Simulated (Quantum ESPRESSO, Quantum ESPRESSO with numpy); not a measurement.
# Ca2SeO (invented, started as CuAu-ordered zincblende): deformation potentials from strained cells, part 2 of 2

Aim: how do the band edges of Ca2SeO (invented, started as CuAu-ordered zincblende) move and split under small strains? The cell was relaxed beforehand at this level; its volume lies 27.3 % under that of the starting entry.

Quantum ESPRESSO 7.5; DFT PBEsol, scalar-relativistic, plane waves, GBRV ultrasoft pseudopotentials.

So far. Step 6 (Ground state of the strained cell: uniform, -1 %): The run ends at a pressure of 2.15 GPa. Step 8 (Ground state of the strained cell: along x, +1 %): The run ends at a pressure of -0.78 GPa.

## 10. Ground state of the strained cell: along x, -1 %

The opposite sign, so that central differences cancel the even orders.

The cell differs from the one that the last finished run ended in (a 4.615 → 4.524 Å).

The input, scf.in:

```
 &control
    calculation='scf',
    prefix='x',
    outdir='./tmp',
    pseudo_dir='./pseudo',
    tprnfor=.true.,
    tstress=.true.,
 /
 &system
    ibrav=0,
    nat=4,
    ntyp=3,
    ecutwfc=45.0,
    ecutrho=270.0,
    occupations='fixed',
    nbnd=18,
 /
 &electrons
    conv_thr=1.0d-10,
    mixing_beta=0.7,
    electron_maxstep=100,
 /
ATOMIC_SPECIES
 O      15.9990  O.upf
 Se     78.9710  Se.upf
 Ca     40.0780  Ca.upf
CELL_PARAMETERS angstrom
     4.523578920    0.000000000    0.000000000
     0.000000000    4.569271636    0.000000000
     0.000000000    0.000000000    3.947503825
ATOMIC_POSITIONS crystal
 O      0.000000000   0.000000000   0.000000000
 Se     0.500000000   0.500000000   0.500000000
 Ca     0.000000000   0.500000000   0.000000000
 Ca     0.500000000   0.000000000   1.000000000
K_POINTS automatic
 4 4 6 0 0 0
```

Started as:

```sh
> OMP_NUM_THREADS=1 mpirun -n 4 pw.x -nk 4 -in scf.in > scf.out
```

The log of the run:

```text
[banner, memory and clock lines left out]
Program PWSCF v.7.5

     Message from routine setup:
     using ibrav=0 with symmetry is DISCOURAGED, use correct ibrav instead

     G-vector sticks info

     bravais-lattice index     =            0
     lattice parameter (alat)  =       8.5483  a.u.
     unit-cell volume          =     550.6153 (a.u.)^3
     number of atoms/cell      =            4
     number of atomic types    =            3
     number of electrons       =        32.00
[...]
atom    4 type  3   force =     0.00000000    0.00000000    0.00000000

     Total force =     0.000000     Total SCF correction =     0.000000

     Computing stress (Cartesian axis) and pressure

          total   stress  (Ry/bohr**3)                   (kbar)     P=        7.99
   0.00011641   0.00000000   0.00000000           17.13        0.00        0.00
   0.00000000   0.00004302   0.00000000            0.00        6.33        0.00
   0.00000000   0.00000000   0.00000359            0.00        0.00        0.53

     XML data file, charge density, pseudopotentials, collected wavefunctions
[key lines of the parts left out:]
!    total energy              =    -225.74706002 Ry
convergence has been achieved in  13 iterations
```

Elapsed: 16 s, on 4 MPI ranks of Arm Neoverse V1, shared host; peak memory 0.16 GiB; 63 s of CPU time.

The run ends at a pressure of 0.80 GPa.

## 11. Strained cell: along x, -1 %

The input, bands.in:

```
 &control
  verbosity = 'high'
    calculation='bands',
    prefix='x',
    outdir='./tmp',
    pseudo_dir='./pseudo',
 /
 &system
  nbnd = 23
    ibrav=0,
    nat=4,
    ntyp=3,
    ecutwfc=45.0,
    ecutrho=270.0,
    occupations='fixed',
 /
 &electrons
  diago_full_acc = .true.
  diago_thr_init = 1.0d-9
    conv_thr=1.0d-10,
    mixing_beta=0.7,
    electron_maxstep=100,
 /
ATOMIC_SPECIES
 O      15.9990  O.upf
 Se     78.9710  Se.upf
 Ca     40.0780  Ca.upf
CELL_PARAMETERS angstrom
     4.523578920    0.000000000    0.000000000
     0.000000000    4.569271636    0.000000000
     0.000000000    0.000000000    3.947503825
ATOMIC_POSITIONS crystal
 O      0.000000000   0.000000000   0.000000000
 Se     0.500000000   0.500000000   0.500000000
 Ca     0.000000000   0.500000000   0.000000000
 Ca     0.500000000   0.000000000   1.000000000
K_POINTS crystal
 2
   0.000000000  0.000000000  0.000000000 1
   0.000000000  0.000000000  0.000000000 1
```

Started as:

```sh
> OMP_NUM_THREADS=1 mpirun -n 4 pw.x -nk 4 -in bands.in > bands.out
```

The log of the run:

```text
[banner, memory and clock lines left out]
Program PWSCF v.7.5

     Atomic positions and unit cell read from directory:
     ./tmp/x.save/

     Message from routine setup:
     using ibrav=0 with symmetry is DISCOURAGED, use correct ibrav instead

     Message from routine divide_et_impera:
     suboptimal parallelization: some nodes have no k-points

     G-vector sticks info

     bravais-lattice index     =            0
     lattice parameter (alat)  =       8.5483  a.u.
     unit-cell volume          =     550.6153 (a.u.)^3
     number of atoms/cell      =            4
[...]
ethr =  1.00E-09,  avg # of iterations =120.0

     End of band structure calculation

          k = 0.0000 0.0000 0.0000 (  2771 PWs)   bands (ev):

   -32.5065 -32.3765 -13.8949 -13.8780 -13.6563 -13.5228 -13.3556 -13.3344
    -8.9926  -5.4669   4.9162   4.9780   5.4800   6.1542   6.1860   6.3471
     8.1703   9.4610   9.6282   9.9104  10.7757  10.7861  13.2462

          k = 0.0000 0.0000 0.0000 (  2771 PWs)   bands (ev):

   -32.5065 -32.3765 -13.8949 -13.8780 -13.6563 -13.5228 -13.3556 -13.3344
    -8.9926  -5.4669   4.9162   4.9780   5.4800   6.1542   6.1860   6.3471
     8.1703   9.4610   9.6282   9.9104  10.7757  10.7861  13.2462

     XML data file, pseudopotentials, collected wavefunctions
```

Run time: 2.6 s. Hardware: 4 MPI ranks; peak memory 0.16 GiB; 10 s of CPU time.

From the highest filled level of the list; bands 1 to 16 are filled. Levels at the listed points:

| k1 | k2 | k3 | band 14 (eV) | band 15 (eV) | band 16 (eV) | band 17 (eV) | band 18 (eV) | band 19 (eV) |
| --- | --- | --- | --- | --- | --- | --- | --- | --- |
| 0 | 0 | 0 | -0.1929 | -0.1611 | 0 | 1.823 | 3.114 | 3.281 |
| 0 | 0 | 0 | -0.1929 | -0.1611 | 0 | 1.823 | 3.114 | 3.281 |

## 12. Ground state of the strained cell: along z, +1 %

A stretch along z gives the potentials and stresses for that axis.

The cell differs from the one that the last finished run ended in (a 4.524 → 4.569 Å, c 3.948 → 3.987 Å).

scf.in: that of step 10 with these lines changed.

```diff
@@ -27,5 +27,5 @@
 CELL_PARAMETERS angstrom
-     4.523578920    0.000000000    0.000000000
+     4.569271636    0.000000000    0.000000000
      0.000000000    4.569271636    0.000000000
-     0.000000000    0.000000000    3.947503825
+     0.000000000    0.000000000    3.986978863
 ATOMIC_POSITIONS crystal
```

Started as:

```sh
> OMP_NUM_THREADS=1 mpirun -n 4 pw.x -nk 4 -in scf.in > scf.out
```

The log of the run:

```text
[banner, memory and clock lines left out]
Program PWSCF v.7.5

     Message from routine setup:
     using ibrav=0 with symmetry is DISCOURAGED, use correct ibrav instead

     G-vector sticks info

     bravais-lattice index     =            0
     lattice parameter (alat)  =       8.6347  a.u.
     unit-cell volume          =     561.7389 (a.u.)^3
     number of atoms/cell      =            4
     number of atomic types    =            3
     number of electrons       =        32.00
[...]
atom    4 type  3   force =     0.00000000    0.00000000    0.00000000

     Total force =     0.000000     Total SCF correction =     0.000000

     Computing stress (Cartesian axis) and pressure

          total   stress  (Ry/bohr**3)                   (kbar)     P=       -4.65
  -0.00000995   0.00000000   0.00000000           -1.46        0.00        0.00
   0.00000000  -0.00000995   0.00000000            0.00       -1.46        0.00
   0.00000000   0.00000000  -0.00007496            0.00        0.00      -11.03

     XML data file, charge density, pseudopotentials, collected wavefunctions
[key lines of the parts left out:]
!    total energy              =    -225.74717910 Ry
convergence has been achieved in  13 iterations
```

It took 12 s on 4 MPI ranks; peak memory 0.16 GiB; 50 s of CPU time.

The run ends at a pressure of -0.47 GPa.

## 13. Strained cell: along z, +1 %

bands.in: that of step 11 with these lines changed.

```diff
@@ -28,5 +28,5 @@
 CELL_PARAMETERS angstrom
-     4.523578920    0.000000000    0.000000000
+     4.569271636    0.000000000    0.000000000
      0.000000000    4.569271636    0.000000000
-     0.000000000    0.000000000    3.947503825
+     0.000000000    0.000000000    3.986978863
 ATOMIC_POSITIONS crystal
```

Started as:

```sh
> OMP_NUM_THREADS=1 mpirun -n 4 pw.x -nk 4 -in bands.in > bands.out
```

The log of the run:

```text
[banner, memory and clock lines left out]
Program PWSCF v.7.5

     Atomic positions and unit cell read from directory:
     ./tmp/x.save/

     Message from routine setup:
     using ibrav=0 with symmetry is DISCOURAGED, use correct ibrav instead

     Message from routine divide_et_impera:
     suboptimal parallelization: some nodes have no k-points

     G-vector sticks info

     bravais-lattice index     =            0
     lattice parameter (alat)  =       8.6347  a.u.
     unit-cell volume          =     561.7389 (a.u.)^3
     number of atoms/cell      =            4
[...]
ethr =  1.00E-09,  avg # of iterations = 32.0

     End of band structure calculation

          k = 0.0000 0.0000 0.0000 (  2837 PWs)   bands (ev):

   -32.7704 -32.6583 -14.1395 -14.1395 -13.9182 -13.7996 -13.6172 -13.6172
    -9.1661  -5.6174   4.7583   4.7583   5.2558   5.9568   5.9568   6.1374
     7.9829   9.2622   9.3106   9.7107  10.5433  10.5433  12.9679

          k = 0.0000 0.0000 0.0000 (  2837 PWs)   bands (ev):

   -32.7704 -32.6583 -14.1395 -14.1395 -13.9182 -13.7996 -13.6172 -13.6172
    -9.1661  -5.6174   4.7583   4.7583   5.2558   5.9568   5.9568   6.1374
     7.9829   9.2622   9.3106   9.7107  10.5433  10.5433  12.9679

     XML data file, pseudopotentials, collected wavefunctions
```

Elapsed: 2.3 s, on 4 MPI ranks; peak memory 0.16 GiB; 8.7 s of CPU time.

From the highest filled level of the list; bands 1 to 16 are filled. Levels at the listed points:

| k1 | k2 | k3 | band 14 (eV) | band 15 (eV) | band 16 (eV) | band 17 (eV) | band 18 (eV) | band 19 (eV) |
| --- | --- | --- | --- | --- | --- | --- | --- | --- |
| 0 | 0 | 0 | -0.1806 | -0.1806 | 0 | 1.845 | 3.125 | 3.173 |
| 0 | 0 | 0 | -0.1806 | -0.1806 | 0 | 1.845 | 3.125 | 3.173 |

## 14. Ground state of the strained cell: along z, -1 %

The same strain reversed: the difference of the two runs gives the linear term.

The cell differs from the one that the last finished run ended in (c 3.987 → 3.908 Å).

scf.in: that of step 12 with these lines changed.

```diff
@@ -29,3 +29,3 @@
      0.000000000    4.569271636    0.000000000
-     0.000000000    0.000000000    3.986978863
+     0.000000000    0.000000000    3.908028787
 ATOMIC_POSITIONS crystal
```

Started as:

```sh
> OMP_NUM_THREADS=1 mpirun -n 4 pw.x -nk 4 -in scf.in > scf.out
```

The log of the run:

```text
[banner, memory and clock lines left out]
Program PWSCF v.7.5

     Message from routine setup:
     using ibrav=0 with symmetry is DISCOURAGED, use correct ibrav instead

     G-vector sticks info

     bravais-lattice index     =            0
     lattice parameter (alat)  =       8.6347  a.u.
     unit-cell volume          =     550.6153 (a.u.)^3
     number of atoms/cell      =            4
     number of atomic types    =            3
     number of electrons       =        32.00
[...]
atom    4 type  3   force =     0.00000000    0.00000000    0.00000000

     Total force =     0.000000     Total SCF correction =     0.000000

     Computing stress (Cartesian axis) and pressure

          total   stress  (Ry/bohr**3)                   (kbar)     P=        4.41
   0.00001555   0.00000000   0.00000000            2.29        0.00        0.00
   0.00000000   0.00001555   0.00000000            0.00        2.29        0.00
   0.00000000   0.00000000   0.00005874            0.00        0.00        8.64

     XML data file, charge density, pseudopotentials, collected wavefunctions
[key lines of the parts left out:]
!    total energy              =    -225.74724937 Ry
convergence has been achieved in  13 iterations
```

Wall time 12 s (4 MPI ranks); peak memory 0.16 GiB.

The run ends at a pressure of 0.44 GPa.

## 15. Strained cell: along z, -1 %

bands.in: that of step 13 with these lines changed.

```diff
@@ -30,3 +30,3 @@
      0.000000000    4.569271636    0.000000000
-     0.000000000    0.000000000    3.986978863
+     0.000000000    0.000000000    3.908028787
 ATOMIC_POSITIONS crystal
```

Started as:

```sh
> OMP_NUM_THREADS=1 mpirun -n 4 pw.x -nk 4 -in bands.in > bands.out
```

The log of the run:

```text
[banner, memory and clock lines left out]
Program PWSCF v.7.5

     Atomic positions and unit cell read from directory:
     ./tmp/x.save/

     Message from routine setup:
     using ibrav=0 with symmetry is DISCOURAGED, use correct ibrav instead

     Message from routine divide_et_impera:
     suboptimal parallelization: some nodes have no k-points

     G-vector sticks info

     bravais-lattice index     =            0
     lattice parameter (alat)  =       8.6347  a.u.
     unit-cell volume          =     550.6153 (a.u.)^3
     number of atoms/cell      =            4
[...]
ethr =  1.00E-09,  avg # of iterations = 34.0

     End of band structure calculation

          k = 0.0000 0.0000 0.0000 (  2763 PWs)   bands (ev):

   -32.5080 -32.3953 -13.8807 -13.8807 -13.6599 -13.5411 -13.3558 -13.3558
    -8.9338  -5.4869   4.9143   4.9143   5.5624   6.1778   6.1778   6.4051
     8.2141   9.4608   9.6570   9.8409  10.8309  10.8309  13.2409

          k = 0.0000 0.0000 0.0000 (  2763 PWs)   bands (ev):

   -32.5080 -32.3953 -13.8807 -13.8807 -13.6599 -13.5411 -13.3558 -13.3558
    -8.9338  -5.4869   4.9143   4.9143   5.5624   6.1778   6.1778   6.4051
     8.2141   9.4608   9.6570   9.8409  10.8309  10.8309  13.2409

     XML data file, pseudopotentials, collected wavefunctions
```

Run time: 2.2 s. Hardware: 4 MPI ranks; peak memory 0.16 GiB.

From the highest filled level of the list; bands 1 to 16 are filled. Levels at the listed points:

| k1 | k2 | k3 | band 14 (eV) | band 15 (eV) | band 16 (eV) | band 17 (eV) | band 18 (eV) | band 19 (eV) |
| --- | --- | --- | --- | --- | --- | --- | --- | --- |
| 0 | 0 | 0 | -0.2274 | -0.2274 | 0 | 1.809 | 3.056 | 3.252 |
| 0 | 0 | 0 | -0.2274 | -0.2274 | 0 | 1.809 | 3.056 | 3.252 |

## 16. Deformation potentials

Levels of different cells share no zero. Differences between bands need none; single edges are taken against the potential at the nuclei and a deep semicore band.

This step: DFT PBEsol, scalar-relativistic, plane waves, GBRV ultrasoft pseudopotentials (Quantum ESPRESSO with numpy post-processing).

Numbers from this step:

| Item | Value |
| --- | --- |
| modulus for uniform scaling (Voigt) | 68 GPa |
| conduction volume potential | 5.172 eV, from the deepest semicore band |
| valence volume potential | 4.115 eV, from the deepest semicore band |
| longitudinal constants | 159.6, 159.6, 98.4 GPa, along x, y and z of the run's Cartesian frame, ions relaxed |
| effective acoustic potentials | 5.04, 4.44 eV, electrons and holes, as the scattering model takes them: the volume part, with a shear part where a uniaxial potential or b and d were obtained; below cubic symmetry the r.m.s. over the strain directions that were run, each counted once |
| bulk modulus | 61.2 GPa |
| volume deformation potential of the gap | 1.057 eV, dE_gap/dlnV |
| pressure coefficient of the gap | -21.1 meV/GPa |

Central differences at +-0.01; hydro per unit volume strain; mean over a degenerate set; potential at the nuclei: smooth potential under a Gaussian of 0.2 Å, mean over atoms; neither reference gives absolute potentials. Deformation, by row:

| strain | band | point | kx (Å⁻¹) | ky (Å⁻¹) | kz (Å⁻¹) | dE/d(strain), from the electrostatic potential at the nuclei (eV) | the same from the deepest semicore band (eV) | lowest branch less the mean (eV) | highest branch less the mean (eV) |
| --- | --- | --- | --- | --- | --- | --- | --- | --- | --- |
| hydro | conduction | Γ | 0 | 0 | 0 | 4.085 | 5.172 | - | - |
| hydro | valence | Γ | 0 | 0 | 0 | 3.027 | 4.115 | - | - |
| xx | conduction | Γ | 0 | 0 | 0 | 5.695 | 6.944 | - | - |
| xx | valence | Γ | 0 | 0 | 0 | 5.029 | 6.278 | - | - |
| zz | conduction | Γ | 0 | 0 | 0 | 0.865 | 1.603 | - | - |
| zz | valence | Γ | 0 | 0 | 0 | -0.963 | -0.225 | - | - |

One per cent more volume, by uniform scaling, moves the gap of 1.83 eV by +11 meV.

## 17. Outcome

```json
{
 "modulus for uniform scaling (Voigt)": "68 GPa",
 "conduction volume potential": "5.172 eV, from the deepest semicore band",
 "valence volume potential": "4.115 eV, from the deepest semicore band",
 "longitudinal constants": "159.6, 159.6, 98.4 GPa, along x, y and z of the run's Cartesian frame, ions relaxed",
 "effective acoustic potentials": "5.04, 4.44 eV, electrons and holes, as the scattering model takes them: the volume part, with a shear part where a uniaxial potential or b and d were obtained; below cubic symmetry the r.m.s. over the strain directions that were run, each counted once",
 "bulk modulus": "61.2 GPa",
 "volume deformation potential of the gap": "1.057 eV, dE_gap/dlnV",
 "pressure coefficient of the gap": "-21.1 meV/GPa"
}
```

In words: The gap changes by 1.06 eV per unit of uniform volume strain, and by -21 meV per GPa of hydrostatic pressure. Uniform shrinking of the cell narrows the gap. Pressure strains the axes unevenly, so the pressure coefficient follows from the strain along each axis and is not the volume potential over the bulk modulus. Differences between bands need no reference. Shifts of a single edge depend on the reference, and neither one used here is absolute. Spin–orbit coupling is left out, which can shift and split bands of the heavier elements. The structure was built on a prototype and is not known to exist; its stability against other structures was not tested. Below cubic symmetry pressure strains the axes unequally, so the pressure coefficient is built from the potentials along the axes and differs from −a/B.

[Launcher and loader lines and one remark on files are left out of these logs.]

[Logs are printed without paths, hosts, clocks, repeated set-up lines and the standing remarks that a program may print on its own settings, such as how far it seeks lower states.]

[Hosts, paths, dates, database ids (printed as entryN), source tags and the programs' standing remarks are cut or masked in the printed files.]
